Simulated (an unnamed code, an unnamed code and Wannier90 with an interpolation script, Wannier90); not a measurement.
**From a coarse GW mesh to bands everywhere: BN (Qingsongite)**

G0W0 gives levels on a mesh alone; what do the bands of BN (Qingsongite) look like between the points?

Main program and level: unnamed code; LDA, Wannier functions and G0W0, plane waves, PAW.

**1. The starting structure**

Symmetry: F-43m, No. 216, cubic system. The conventional cell has a = 3.615 Å, b = 3.615 Å, c = 3.615 Å, α = 90.00°, β = 90.00°, γ = 90.00°. Nearest to B lie 4 N at 1.57 Å. N has 4 B at 1.57 Å nearest. Farther neighbours and most contacts between anions are not listed.

The cell and positions come from the Crystallography Open Database and are kept as given unless a step says otherwise. The default PAW set here is soft_2. Its files were made with PBE.

**2. LDA bands**

The cheap functional maps the bands first; the places of the edges decide which points the dearer methods must see.

This step: DFT, LDA, plane waves, PAW.

input.yaml

```yaml
crystal:
  lattice:
    - [0.0, 1.8075, 1.8075]
    - [1.8075, 0.0, 1.8075]
    - [1.8075, 1.8075, 0.0]
  atoms:
    - { symbol: B, position: [0.0, 0.0, 0.0] }
    - { symbol: "N", position: [0.75, 0.75, 0.75] }
kpoints:
  mp_grid: { grid: [10, 10, 10] }
  band_path:
    path:
      - [[0.0, 0.0, 0.0], [-0.5, -0.5, 0.0], [-0.375, -0.375, 0.25]]
      - [[-0.375, 0.0, 0.375], [0.0, 0.0, 0.0], [0.0, 0.0, 0.5], [-0.5, -0.25, 0.25], [-0.5, -0.5, 0.0]]
    npoints: 10
hamiltonian:
  xc: lda
scf:
  occupations: { method: fermi_dirac, width: 0.02 }
  n_extra_bands: 30
output:
  eigenvalues: true
  fatbands: true
  write_density: true
  write_potential: true
  elf: true
  volumetric_format: npy
```

Started as:

```sh
$ dft run input.yaml --threads 12 --pin off --max-ram 22118MiB --backend cpu --events-out ev --progress --plain --runs-dir out
```

Numbers of over 12 decimals in the logs are rounded to 6 here.

The log of the run:

```text
scf.n_extra_bands = 30 over 4 filled bands (N_el = 8.0): the run solves 34 bands
Engine: dft, aarch64-unknown-linux-gnu
Pseudopotentials: kind: paw
Pseudopotential: B, paw, valence charge 3, recommended cutoff 420 eV (normal), B.paw
Pseudopotential: N, paw, valence charge 5, recommended cutoff 420 eV (normal), N.paw
Functional definition: SPW92
  exchange = slater_x
  correlation = pw_c
Crystal: 2 atoms, lattice volume = 11.810 Å³
Basis set: ecut = 420 eV, 259 PW (Γ)
Bands: 34, of which v1, the nominal top of the filled ones, is band 4 counted from 1 (3 counted from 0)
Symmetry: 24 space group operations
Space group: F-43m (ITA 216), of the structure as read, at distance tolerance 2.3e-5 Å
k-points: 47 of 1000 (time reversal used)
Non-local potential: B, projectors of the file, l = 0: 2, l = 1: 2, l = 2: 1
Non-local potential: N, projectors of the file, l = 0: 2, l = 1: 2, l = 2: 1
PAW form: soft (Blöchl's): semilocal exchange-correlation on the pseudo side does not see the compensation charge
PAW frozen core: B, regenerated for the run's functional, and the local potential with it (the file was generated under x = pbe(κ = 0.804, μ = 0.219515), c = pbe(β = 0.066725))
PAW frozen core: N, regenerated for the run's functional, and the local potential with it (the file was generated under x = pbe(κ = 0.804, μ = 0.219515), c = pbe(β = 0.066725))
PAW one-centre angular grid: B, 110 points (default); XC on 64 Gauss nodes
PAW one-centre angular grid: N, 110 points (default); XC on 64 Gauss nodes
Initial density: superposition of atomic densities (neutral atoms: chi_scale 0, normalization atom), corrected by the library's trained network
Initial wavefunctions: pseudopotential atomic-orbital guess
Functional: x = slater, c = lda
SCF iter   1: F=—  HF=-526.458351 eV  |F-HF|=—  |Δ(HF+E_count)|=         —  Δρ=7.25e-3  dr2=4.52e-3  ethr=1.77e-3  ⟨swp⟩=5.0  Hψ=5906  notcnv=0  defer=914
preconditioner: auto → none  [insulator: Δε(μ)=4.305 eV  Ē_g=61.237 eV  σ=0.020 eV  W_gap=1.00  n_scr=0 (ndim 8)  ℏωp=30.6 eV  f_vac=0.000  D(μ)=0.00/eV (n_scr^D=0)  ε∞_Penn≈1.2]
SCF iter   2: F=—  HF=-526.457034 eV  |F-HF|=—  |Δ(HF+E_count)|=   1.32e-3  Δρ=3.29e-3  dr2=8.51e-4  ethr=5.65e-5  ⟨swp⟩=1.0  Hψ=1974  notcnv=0  defer=1057
SCF iter   3: F=—  HF=-526.456775 eV  |F-HF|=—  |Δ(HF+E_count)|=   2.59e-4  Δρ=2.21e-4  dr2=1.86e-6  ethr=1.06e-5  ⟨swp⟩=1.6  Hψ=533  notcnv=0  defer=1057
SCF iter   4: F=—  HF=-526.456775 eV  |F-HF|=—  |Δ(HF+E_count)|=   3.40e-7  Δρ=4.15e-5  dr2=1.52e-7  ethr=2.33e-8  ⟨swp⟩=2.3  Hψ=658  notcnv=0  defer=1057
iter 5 did not close the SCF: its close was put off for the readings that it lacked (scf_convergence_deferred on its scf_iter line)
SCF iter   5: F=-526.456775 eV  HF=-526.456775 eV  |F-HF|=9.16e-10  |Δ(HF+E_count)|=   4.63e-8  Δρ=4.99e-6  dr2=1.50e-9  ethr=1.90e-9  ⟨swp⟩=1.5  Hψ=550  notcnv=0  defer=1057
SCF iter   6: F=-526.456775 eV  HF=-526.456775 eV  |F-HF|=4.25e-11  |Δ(HF+E_count)|=  1.31e-10  Δρ=8.64e-7  dr2=5.26e-11  ethr=1.87e-11  ⟨swp⟩=8.3  Hψ=9747  notcnv=0
SCF 1 converged in 6 iterations: F = -526.456775 eV  dr2 = 5.26e-11
[...]
NSCF: frozen V_eff on 62 k-points
SCF converged after 6 iterations
Free energy (F): -526.456775 eV
Harris-Foulkes:  -526.456775 eV  (|F-HF|=4.25e-11)
Internal energy: -526.456775 eV  (E = F + TS)
E sigma→0 (E₀):  -526.456775 eV
Fermi energy:    13.102926 eV
--- Per-component energies (eV) ---
  E_band       = 24.804287
  E_kinetic    = 185.143428
  E_local      = -176.546695  (includes V_loc(G=0)·N_el)
  E_nonlocal   = 58.496892
  E_hartree    = 48.600957
  E_xc         = -92.554137
  E_vxc        = -115.539498  (∫ρ·V_xc dr)
  E_paw        = -191.338547  (= ΣΔE_a)
  E_vpaw       = -23.951778  (= ΣTr[D̂ρ^β])
  E_aug_tail   = 0.000099  (compensation charges beyond the density's cutoff)
  E_ewald      = -358.384650
  E_core_change = 0.125878  (= ΣΔE_core)
  E_smearing   = -0.000000  (= −TS)
  E_closure    = 0.000000  (closes the sum)
  Σ components = -526.456775   (vs F -526.456775, Δ=0.00e0)
--- Band table (eV; the first three rows and the last of 47) ---
  k-point 0: bands = [-9.1515, 10.9225, 10.9225, 10.9225, 19.6195, 19.6195, 19.6195, 21.3340, ... 26 higher]
  k-point 1: bands = [-8.9074, 9.6649, 10.6676, 10.6676, 19.9179, 20.0027, 20.0027, 22.0896, ... 26 higher]
  k-point 2: bands = [-8.1880, 6.9623, 10.0943, 10.0943, 20.3458, 20.7948, 20.7948, 23.6677, ... 26 higher]
  k-point 46: bands = [-3.1951, 3.0652, 4.3152, 4.5004, 19.5518, 23.8293, 24.9305, 26.8060, ... 26 higher]
```

Elapsed: 0.68 s, on 12 threads of Arm Neoverse V2, shared host; peak memory 0.33 GiB.

This step gave:

- filled bands: 4
- gap: 4.361 eV
- valence top at: Γ
- conduction bottom at: X
- least direct gap: 8.697 eV

The gap is indirect, with the least direct gap 4.34 eV higher.

Valence density in the ac plane of a cell with a along [110], b along [-110] and c along [001] of the cube at fractional y = 0.000, with atoms of B and N within 0.2 Å of it. It is the smooth field of the valence electrons, not physical close to the nuclei.

Ten even steps from '0' (0.1 e/Å³) to '9' (3.6 e/Å³), each cell a mean:
```
11000111100011
10000011000001
00000000000000
00000000000000
00111000011100
01375200137520
02698410269841
12576321257632
02222210222221
```
Columns run along a (5.1 Å), rows up along c (3.6 Å), edges of the conventional cell, whose origin can differ from the input's. Atoms in or near the plane, at fractional coordinates: B at (0.50, 0.00), B at (0.00, 0.00), N at (0.75, 0.25), N at (0.25, 0.25).

ELF in the ac plane of a cell with a along [110], b along [-110] and c along [001] of the cube at fractional y = 0.000, with atoms of B and N within 0.2 Å of it. It is the smooth field of the valence electrons, not physical close to the nuclei.

Ten even steps from '_' (0.04) to '@' (0.88), each cell a mean:
```
..::--::::::....::--::::::..
--::..____..----::..____..--
....________......________..
____..::..________..::..____
__..++##**::____..++##**::__
..==##**##**::..==##**##**::
--####::==%%++--####::==%%++
==@@@@**%%@@**==@@@@**%%@@**
__++%%##%%##::__++%%##%%##::
```
Columns run along a (5.1 Å), rows up along c (3.6 Å), edges of the conventional cell, whose origin can differ from the input's. Atoms in or near the plane, at fractional coordinates: B at (0.50, 0.00), B at (0.00, 0.00), N at (0.75, 0.25), N at (0.25, 0.25).

**3. Overlaps and projections on 10×10×10**

This step: overlaps and projections of LDA states for Wannier90, plane waves, PAW.

input.yaml, the sections that differ from step 2:

```yaml
kpoints:
  mp_grid: { grid: [10, 10, 10] }
scf:
  occupations: { method: fixed }
  n_extra_bands: 30
output:
  wannier:
    kmesh: [10, 10, 10]
    projections:
      - { species: B, l: s, shell: 2 }
      - { species: B, l: p, shell: 2 }
      - { species: "N", l: p, shell: 2 }
    minimise: false
    seedname: w
    disentanglement: { window: [0.07, 31.92], frozen_window: [0.07, 18.28] }
# crystal, hamiltonian: as in step 2
```

The log of the run:

```text
[...]
Crystal: 2 atoms, lattice volume = 11.810 Å³
Basis set: ecut = 420 eV, 259 PW (Γ)
Bands: 34, of which v1, the nominal top of the filled ones, is band 4 counted from 1 (3 counted from 0)
Symmetry: 24 space group operations
[...]
k-points: 47 of 1000 (time reversal used)
[...]
Fermi energy:    10.922515 eV
[...]
--- Band table (eV; the first three rows and the last of 47) ---
  k-point 0: bands = [-9.1515, 10.9225, 10.9225, 10.9225, 19.6195, 19.6195, 19.6195, 21.3340, ... 26 higher]
  k-point 1: bands = [-8.9074, 9.6649, 10.6676, 10.6676, 19.9179, 20.0027, 20.0027, 22.0896, ... 26 higher]
  k-point 2: bands = [-8.1880, 6.9623, 10.0943, 10.0943, 20.3459, 20.7948, 20.7948, 23.6677, ... 26 higher]
  k-point 46: bands = [-3.1951, 3.0653, 4.3152, 4.5004, 19.5518, 23.8293, 24.9305, 26.8060, ... 26 higher]
[key lines of the parts left out:]
SCF converged after 6 iterations
Free energy (F): -526.456775 eV
```

Elapsed: 0.82 s, on 12 threads; peak memory 0.47 GiB; 4.5 s of CPU time.

[end of part 1 of 3]

[Paths, hosts, dates, memory and timing lines, banners, echoed tables and standing remarks are left out of the program output.]

[Logs are printed without paths, hosts, clocks, repeated set-up lines and the standing remarks that a program may print on its own settings, such as how far it seeks lower states.]

[Runs of the session that timed out or met a known fault of the program may be left out.]

[Hosts, paths, dates, database ids (printed as entryN), source tags and the programs' standing remarks are cut or masked in the printed files.]
